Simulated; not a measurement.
# CH and Li on Al(100), hollow start, 2x2 cell: photoemission fingerprints, part 2 of 3

Aim: how the adsorbate changes the work function, the valence spectrum and the core levels in CH and Li on Al(100), hollow start, 2x2 cell.

DFT, PBE, plane-wave PAW, default files, scalar-relativistic.

So far, work function, upper face (eV): step 2 (the clean face) 4.27; step 3 (relaxing the atoms) 2.37.

### 4. Layer-resolved bands, DOS and potential (continued)

Peaks of A(k,E) at the labelled points: for each region the eleven nearest the zero at most, each over 6 % of that point's highest, less those above the energy where the solved bands run out; weight and spread sum the levels within three half widths or 0.3 eV, so near peaks share levels. Peaks of the spectral function, the first 40 of 130 rows:

```csv
point,weight on,E (eV),A (1/eV),weight near the peak,rms spread of levels (eV)
M,total,-2.56,6.123,1.912,0.051
M,total,-1.9,4.917,1.44,0.04
M,total,-1.24,9.087,3.04,0.033
M,total,-0.8,2.499,1.409,0.133
M,total,-0.48,5.858,1.944,0.039
M,total,0,2.7,0.673,0
M,total,0.66,6.441,2.294,0.08
M,total,1.18,3.969,1.348,0.086
M,total,2.46,4.417,2.666,0.101
M,total,2.64,6.167,2.679,0.102
M,total,2.98,3.019,0.785,0.023
M,top,-2.56,0.326,0.128,0.14
M,top,-1.9,1.688,0.535,0.056
M,top,-1.22,0.935,0.29,0.033
M,top,-0.8,0.64,0.342,0.142
M,top,-0.46,1.559,0.526,0.038
M,top,0,0.473,0.107,0
M,top,0.66,1.124,0.435,0.097
M,top,0.86,0.728,0.435,0.097
M,top,1.18,1.374,0.464,0.077
M,top,2.46,1.154,0.639,0.104
M,top,2.64,1.363,0.651,0.108
M,middle,-3.16,0.34,0.071,0
M,middle,-2.56,3.256,1.01,0.026
M,middle,-1.9,1.163,0.308,0.041
M,middle,-1.24,4.501,1.515,0.032
M,middle,-0.8,0.826,0.483,0.121
M,middle,-0.48,2.061,0.679,0.039
M,middle,0,0.918,0.226,0
M,middle,0.66,2.327,0.803,0.073
M,middle,1.18,1.251,0.422,0.092
M,middle,2.64,2.017,0.78,0.094
M,middle,3,1.135,0.303,0.009
M,bottom,-2.56,2.537,0.773,0.003
M,bottom,-1.9,2.065,0.597,0.009
M,bottom,-1.24,3.656,1.234,0.035
M,bottom,-0.8,1.031,0.582,0.134
M,bottom,-0.48,2.25,0.737,0.039
M,bottom,0,1.307,0.34,0
M,bottom,0.66,2.986,1.055,0.077
```

The DOS has structure finer than the step of the table below, so its rows give means over 0.5 eV, whole bins alone (the curve runs from -14.4 to 3.02 eV). Peaks (eV: height): total 0.62: 11.7, 1.23: 12.0, 1.73: 11.9, 2.92: 12.4; Al 3p -0.78: 7.15, 0.62: 7.58, 1.73: 6.73, 2.33: 7.02; Al 3s -2.98: 2.72, 0.53: 2.88, 1.23: 3.27, 1.73: 2.94; C 2p -6.17: 0.713, -5.38: 0.819, -4.58: 0.916, -3.77: 0.804; Li 2p* 2.92: 3.35.

* holds the states left over by the projection beside any projected weight of its own. The DOS by E, zero at the Fermi level; means over each step; 7 of 8 lines; values in states/eV/cell:

```
E (eV)    total    Al 3p    Al 3s     C 2p   Li 2p*     C 2s     H 1s
 -13.5        0        0        0        0        0        0        0
 -13.0  0.00919  0.00189  0.00135   2.5e-5        0  0.00447  0.00132
 -12.5     3.37    0.773    0.415   0.0107        0     1.65    0.486
 -12.0    0.617    0.149   0.0677  0.00213   3.5e-6    0.303   0.0891
 -11.5        0        0        0        0        0        0        0
 -11.0   0.0939   0.0216   0.0706   3.0e-4   9.0e-5   8.2e-4   3.6e-4
 -10.5     1.22    0.405    0.794  0.00409  0.00130  0.00929  0.00439
 -10.0     1.47    0.710    0.735  0.00653  0.00202  0.00844  0.00517
  -9.5     2.71     1.44     1.18   0.0309  0.00535   0.0273   0.0222
  -9.0     3.07     1.77     1.19   0.0448  0.00704   0.0209   0.0227
  -8.5     2.92     1.76     1.04   0.0647  0.00805   0.0158   0.0276
  -8.0     4.76     2.81     1.64    0.177   0.0158   0.0269   0.0726
  -7.5     4.67     2.74     1.53    0.258   0.0183   0.0155   0.0865
  -7.0     4.64     2.73     1.45    0.333   0.0201  0.00547   0.0977
  -6.5     5.84     3.27     1.82    0.546   0.0308  0.00133    0.144
  -6.0     6.49     3.60     2.03    0.651   0.0372  0.00396    0.137
  -5.5     6.67     3.69     2.11    0.702   0.0435   0.0131   0.0852
  -5.0     6.04     3.47     1.88    0.551   0.0464   0.0181   0.0526
  -4.5     6.91     3.84     2.14    0.770   0.0617   0.0331   0.0495
  -4.0     7.44     4.59     2.05    0.608   0.0871   0.0335   0.0525
  -3.5     7.41     4.62     2.05    0.534   0.0963   0.0358   0.0347
  -3.0     8.41     5.30     2.37    0.521    0.122   0.0415   0.0300
  -2.5     7.56     5.02     2.01    0.316    0.124   0.0443   0.0201
  -2.0     9.03     6.07     2.27    0.375    0.170   0.0558   0.0364
  -1.5     8.16     5.70     1.91    0.236    0.182   0.0508   0.0270
  -1.0     9.36     6.29     2.37    0.284    0.282   0.0497   0.0224
  -0.5     9.10     6.25     2.16    0.207    0.363   0.0599   0.0131
   0.0     7.94     5.26     1.98    0.166    0.380   0.0587  0.00851
   0.5     9.80     6.20     2.49    0.211    0.636   0.0598  0.00846
   1.0     10.2     6.12     2.58    0.169    0.771   0.0524   0.0149
   1.5     11.1     6.15     2.82    0.142     1.08   0.0614   0.0298
   2.0     11.2     6.29     2.67    0.171     1.43   0.0634   0.0479
   2.5     11.6     6.71     2.50    0.182     1.86   0.0596   0.0334
```

Sums over each group's atoms; a table of it gives point samples, which can step over narrow peaks. DOS of the group against E, zero at the Fermi level; 7 of 12 lines; values in states/eV:

| E (eV) | other layers: Al 3p | layer 2: Al 3p | layer 3: Al 3p | layer 1: Al 3p | other layers: Al 3s | layer 2: Al 3s | layer 3: Al 3s |
| --- | --- | --- | --- | --- | --- | --- | --- |
| -13.0 | 0 | 6.2e-6 | 0 | 3.2e-5 | 0 | 3.0e-6 | 0 |
| -12.5 | 0.00130 | 0.102 | 0.00953 | 0.706 | 6.9e-4 | 0.0330 | 0.00488 |
| -12.0 | 5.5e-5 | 0.00755 | 5.3e-4 | 0.0641 | 2.1e-5 | 0.00168 | 1.9e-4 |
| -11.5 | 0 | 0 | 0 | 0 | 0 | 0 | 0 |
| -11.0 | 0.00282 | 0.00199 | 7.0e-4 | 0.00156 | 0.0112 | 0.00474 | 0.00911 |
| -10.5 | 0.182 | 0.103 | 0.0904 | 0.0602 | 0.383 | 0.171 | 0.325 |
| -10.0 | 0.291 | 0.151 | 0.207 | 0.0604 | 0.293 | 0.148 | 0.267 |
| -9.5 | 0.589 | 0.266 | 0.595 | 0.197 | 0.599 | 0.380 | 0.278 |
| -9.0 | 0.696 | 0.379 | 0.588 | 0.229 | 0.536 | 0.355 | 0.241 |
| -8.5 | 0.662 | 0.393 | 0.457 | 0.242 | 0.444 | 0.297 | 0.152 |
| -8.0 | 1.21 | 0.832 | 0.566 | 0.382 | 0.696 | 0.338 | 0.348 |
| -7.5 | 1.05 | 0.701 | 0.448 | 0.391 | 0.557 | 0.245 | 0.292 |
| -7.0 | 1.00 | 0.633 | 0.494 | 0.405 | 0.500 | 0.215 | 0.297 |
| -6.5 | 1.24 | 0.731 | 0.680 | 0.509 | 0.696 | 0.302 | 0.288 |
| -6.0 | 1.33 | 0.688 | 0.903 | 0.528 | 0.792 | 0.317 | 0.296 |
| -5.5 | 1.42 | 0.675 | 0.860 | 0.609 | 0.808 | 0.378 | 0.262 |
| -5.0 | 1.31 | 0.660 | 0.806 | 0.621 | 0.701 | 0.394 | 0.360 |
| -4.5 | 1.51 | 0.807 | 0.847 | 0.803 | 0.955 | 0.440 | 0.391 |
| -4.0 | 1.76 | 0.982 | 0.953 | 0.955 | 0.934 | 0.434 | 0.387 |
| -3.5 | 1.69 | 0.942 | 0.865 | 0.904 | 0.903 | 0.379 | 0.415 |
| -3.0 | 2.12 | 1.18 | 1.12 | 1.26 | 1.23 | 0.425 | 0.491 |
| -2.5 | 2.00 | 1.20 | 1.02 | 1.02 | 1.04 | 0.449 | 0.264 |
| -2.0 | 2.61 | 1.08 | 1.15 | 1.32 | 1.06 | 0.369 | 0.463 |
| -1.5 | 2.32 | 1.10 | 0.856 | 1.29 | 0.807 | 0.328 | 0.305 |
| -1.0 | 2.62 | 1.10 | 1.05 | 1.50 | 0.907 | 0.552 | 0.535 |
| -0.5 | 2.55 | 1.10 | 1.23 | 1.32 | 0.857 | 0.417 | 0.528 |
| 0.0 | 2.35 | 0.918 | 0.820 | 1.31 | 0.787 | 0.389 | 0.377 |
| 0.5 | 2.69 | 1.51 | 1.16 | 1.10 | 1.13 | 0.563 | 0.493 |
| 1.0 | 2.61 | 1.03 | 1.17 | 1.18 | 0.991 | 0.533 | 0.533 |
| 1.5 | 2.49 | 0.954 | 1.03 | 1.32 | 0.917 | 0.588 | 0.451 |
| 2.0 | 2.77 | 1.15 | 1.06 | 1.24 | 1.04 | 0.560 | 0.555 |
| 2.5 | 2.97 | 1.04 | 1.35 | 1.42 | 1.04 | 0.519 | 0.478 |

This run's widths, added to any smearing of the DOS itself: Gaussian 0.2 eV, Lorentzian 0.05 eV plus 0.05 an eV of depth. The intensity by binding energy, zero at the Fermi level; values in % of the maximum within 13 eV:

```csv
binding energy (eV),21.2 eV,60 eV,1486.7 eV,2150 eV,5414.7 eV
-1.0,1.12,1.36,1.63,1.64,1.65
-0.5,1.76,2.27,2.83,2.84,2.85
0.0,20.6,33.0,44.8,44.7,44.4
0.5,41.8,64.4,89.8,89.7,89.6
1.0,52.1,72.0,97.7,98.0,98.5
1.5,45.5,63.9,81.6,81.3,81.0
2.0,64.0,77.5,93.9,94.2,94.8
2.5,56.5,68.4,85.3,86.0,87.1
3.0,78.0,83.0,92.7,93.8,95.8
3.5,78.4,78.5,81.8,82.8,84.5
4.0,87.3,83.0,81.3,82.3,84.0
4.5,99.0,88.4,81.3,82.8,85.0
5.0,84.5,76.3,76.4,77.8,79.8
5.5,95.9,83.3,80.2,81.6,83.6
6.0,93.3,78.3,76.5,78.0,80.0
6.5,81.0,68.1,69.0,70.3,72.2
7.0,57.5,51.6,58.7,59.8,61.4
7.5,46.5,45.2,58.9,60.1,61.7
8.0,35.2,38.0,57.0,58.2,59.9
8.5,20.8,25.6,44.5,45.6,47.2
9.0,15.6,21.6,42.8,44.1,45.9
9.5,12.0,17.9,38.5,39.8,41.7
10.0,7.13,12.2,28.5,29.7,31.3
10.5,4.93,10.4,23.1,24.0,25.4
11.0,2.42,9.57,11.7,11.8,11.8
11.5,-,16.8,10.8,10.1,8.72
12.0,-,54.7,27.4,24.4,18.8
12.5,-,92.3,44.8,39.6,29.9
13.0,-,28.9,14.6,13.0,10.0
13.5,-,10.3,5.56,5.03,4.03
14.0,-,5.24,3.02,2.77,2.30
```

Maxima picked by a test of local sharpness, so broad peaks and shoulders can be missing; peaks within 0.45 eV of a curve's cut are left out. Valence peaks, by row, the first 40 of 48 rows:

```
photon energy (eV)  binding energy (eV)  height (% of the maximum within 13 eV)  main shell  its share (%)
              21.2                  6.1                                   93.93        C 2p          73.98
              21.2                  5.4                                   97.19        C 2p           79.2
              21.2                 4.55                                     100        C 2p          82.65
              21.2                  3.8                                   94.61        C 2p          80.34
              21.2                 3.05                                   78.93        C 2p          77.41
              21.2                 2.05                                   64.64        C 2p          70.41
              21.2                 0.85                                    54.1        C 2p          64.15
                60                 12.4                                     100        C 2s          85.15
                60                  6.1                                   78.62        C 2p          56.66
                60                  5.4                                   84.65        C 2p           58.3
                60                 4.55                                   89.25        C 2p          59.37
                60                  3.8                                   90.82        C 2p          53.65
                60                 3.05                                   83.72        C 2p          46.78
                60                    2                                   77.78        C 2p          37.01
                60                 0.85                                   75.09       Al 3p          39.91
              1487                 12.4                                   48.48        C 2s          75.47
              1487                 7.95                                   57.44       Al 3s          86.79
              1487                 7.25                                   62.27       Al 3s          87.07
              1487                  6.2                                   78.29       Al 3s          87.83
              1487                 5.35                                   81.22       Al 3s          87.38
              1487                  4.6                                   83.34       Al 3s          86.22
              1487                 3.75                                   89.13       Al 3s          83.36
              1487                    3                                   93.27       Al 3s          83.21
              1487                 2.35                                    89.9       Al 3s          81.47
              1487                  1.9                                   95.22       Al 3s          80.93
              1487                  0.8                                     100       Al 3s          80.55
              2150                 12.4                                   42.84        C 2s          72.58
              2150                 7.95                                   58.69       Al 3s          90.74
              2150                 7.25                                   63.49       Al 3s          91.09
              2150                  6.2                                   79.85       Al 3s          91.73
              2150                 5.35                                   82.73       Al 3s          91.34
              2150                  4.6                                   84.92       Al 3s          90.48
              2150                 3.75                                   90.16       Al 3s          88.42
              2150                    3                                   94.43       Al 3s          88.28
              2150                 2.35                                    90.4       Al 3s          86.88
              2150                  1.9                                   95.56       Al 3s          86.46
              2150                  0.8                                     100       Al 3s          86.22
              5415                 12.4                                    32.3        C 2s          64.79
              5415                 7.95                                    60.4       Al 3s          96.19
              5415                 7.25                                   65.17       Al 3s          96.56
```

The planar mean, electrostatic potential oscillates, so the rows of the table below give means over windows of 2.11 Å about each position, cut where the curve ends. Its maxima inside the range that stand out by 2 % of the span (Å: eV): 1.4: 4.30, 8.4: -2.19, 10.6: -2.08, 12.5: -2.03, 14.6: -1.49, 17.2: 0.603. Its minima: 7.6: -5.90, 9.6: -6.07, 11.5: -6.07, 13.5: -6.07, 16.0: -6.62, 17.6: 0.320.

From the Fermi level. Table of planar mean, electrostatic potential by z; means over each step:

z (Å), planar mean, electrostatic potential (eV) and a bar from the least value:
```
     1.05       4.06 #############################
     3.17       4.30 ##############################
     5.28       3.82 ############################
     7.39      -3.85 ###
     9.50      -4.54 #
    11.61      -4.51 #
    13.72      -4.37 ##
    15.83      -4.85 
    17.94       1.23 ####################
    20.05       2.35 ########################
    22.16       2.37 ########################
    24.27       2.67 #########################
```

Shapes are the site's partial DOS without matrix elements, which overweights lines from ligand s bands. Intensity against emission energy less the core level's binding energy, zero at the Fermi level; read off at these points; 7 of 9 lines; values in % of the unpolarised maximum:

```
emission energy less the core level's binding energy (eV)    C K  C K, E along x  C K, E along y  C K, E along z  Al K-beta  Al K-beta, E along x  Al K-beta, E along y
                                                   -14.00  0.426           0.299           0.299           0.680       1.52                  1.67                  1.67
                                                   -13.50  0.523           0.340           0.340           0.891       2.14                  2.41                  2.41
                                                   -13.00  0.739           0.391           0.391            1.43       3.60                  4.22                  4.22
                                                   -12.50   1.29           0.462           0.462            2.96       6.26                  7.53                  7.53
                                                   -12.00   1.16           0.534           0.534            2.42       5.65                  6.60                  6.60
                                                   -11.50   1.06           0.632           0.632            1.91       4.66                  5.04                  5.04
                                                   -11.00   1.33           0.785           0.785            2.42       5.99                  6.07                  6.07
                                                   -10.50   2.00            1.05            1.05            3.89       9.89                  9.97                  9.97
                                                   -10.00   3.13            1.53            1.53            6.35       15.3                  15.7                  15.7
                                                    -9.50   5.79            2.51            2.51            12.3       22.2                  22.1                  22.1
                                                    -9.00   8.71            4.28            4.28            17.6       28.0                  28.8                  28.8
                                                    -8.50   13.6            6.68            6.68            27.4       33.2                  34.4                  34.4
                                                    -8.00   24.9            11.7            11.7            51.4       40.5                  40.7                  40.7
                                                    -7.50   36.5            18.5            18.5            72.4       44.8                  46.1                  46.1
                                                    -7.00   48.7            26.1            26.1            94.0       47.4                  50.4                  50.4
                                                    -6.50   71.2            41.5            41.5             131       52.9                  55.5                  55.5
                                                    -6.28   80.5            50.9            50.9             140       56.2                  58.1                  58.1
                                                    -6.00   85.2            62.6            62.6             131       57.8                  59.4                  59.4
                                                    -5.50   92.0            87.9            87.9             100       60.0                  63.2                  63.2
                                                    -5.38   93.4            91.8            91.8            96.5       60.6                  64.3                  64.3
                                                    -5.00   83.5            88.6            88.6            73.1       61.6                  66.7                  66.7
                                                    -4.58   99.5             116             116            66.5       64.8                  69.9                  69.9
                                                    -4.50   99.2             115             115            66.7       65.2                  70.1                  70.1
                                                    -4.00   85.7            99.1            99.1            59.1       73.8                  77.6                  77.6
                                                    -3.50   76.3            93.7            93.7            41.5       78.8                  82.4                  82.4
                                                    -3.00   73.0            93.1            93.1            32.8       83.5                  87.6                  87.6
                                                    -2.50   50.5            63.7            63.7            23.9       87.0                  91.8                  91.8
                                                    -2.00   54.1            67.6            67.6            27.2       95.9                  91.8                  91.8
                                                    -1.50   35.9            44.6            44.6            18.4       95.1                  86.2                  86.2
                                                    -1.00   40.4            53.9            53.9            13.4       98.6                  87.9                  87.9
                                                    -0.50   30.1            40.2            40.2            9.82       92.7                  82.8                  82.8
                                                     0.00   14.2            16.5            16.5            4.51       50.5                  40.7                  40.7
                                                     0.50   1.87            2.17            2.17            1.12       13.6                  11.6                  11.6
                                                     1.00   1.18            1.34            1.34           0.835       6.72                  6.03                  6.03
```

Shapes are the site's partial DOS without matrix elements, which overweights lines from ligand s bands. Emission peaks, by row, the first 40 of 48 rows:

| line | energy (eV) | height (%) |
| --- | --- | --- |
| C K | -5.4 | 93.53 |
| C K | -4.55 | 100 |
| C K | -3.8 | 91.91 |
| C K | -3.05 | 74.02 |
| C K | -2.1 | 55.19 |
| C K | -0.85 | 41.82 |
| C K, E along x | -5.35 | 92.26 |
| C K, E along x | -4.55 | 116.7 |
| C K, E along x | -3.75 | 111.5 |
| C K, E along x | -3 | 93.79 |
| C K, E along x | -2.05 | 68.8 |
| C K, E along x | -0.85 | 56.4 |
| C K, E along y | -5.35 | 92.25 |
| C K, E along y | -4.55 | 116.7 |
| C K, E along y | -3.75 | 111.5 |
| C K, E along y | -3 | 93.79 |
| C K, E along y | -2.05 | 68.81 |
| C K, E along y | -0.85 | 56.4 |
| C K, E along z | -6.25 | 140.2 |
| C K, E along z | -4.45 | 66.84 |
| C K, E along z | -2.2 | 28.95 |
| Al K-beta | -12.35 | 6.603 |
| Al K-beta | -3.7 | 79.35 |
| Al K-beta | -2.95 | 83.77 |
| Al K-beta | -1.85 | 96.71 |
| Al K-beta | -0.85 | 100 |
| Al K-beta, E along x | -12.35 | 7.941 |
| Al K-beta, E along x | -3.7 | 82.77 |
| Al K-beta, E along x | -2.3 | 93.79 |
| Al K-beta, E along x | -0.8 | 89.08 |
| Al K-beta, E along y | -12.35 | 7.94 |
| Al K-beta, E along y | -3.7 | 82.77 |
| Al K-beta, E along y | -2.3 | 93.79 |
| Al K-beta, E along y | -0.8 | 89.07 |
| Al K-beta, E along z | -7.6 | 42.29 |
| Al K-beta, E along z | -5.95 | 54.77 |
| Al K-beta, E along z | -3.7 | 72.47 |
| Al K-beta, E along z | -3 | 75.35 |
| Al K-beta, E along z | -1.65 | 113.2 |
| Al K-beta, E along z | -0.85 | 121.4 |

Cost of the run (SCF, states at listed k-points, fields at the nuclei and DOS, PBE, LiAl20HC, 23 atoms, k-mesh 8×8×1, cutoff 420 eV): 63 s of wall time on 4 threads of Intel Xeon Platinum 8488C (Sapphire Rapids), shared host.

(Continued in part 3 of 3.)

[Logs are printed without paths, hosts, clocks, repeated set-up lines and the standing remarks that a program may print on its own settings, such as how far it seeks lower states.]

[Hosts, paths, dates, database ids (printed as entryN), source tags and the programs' standing remarks are cut or masked in the printed files.]

[Maps of the electrostatic potential energy from the program leave out the sawtooth potential of an applied field or a dipole correction, so their vacuum need not be flat; work functions include it.]
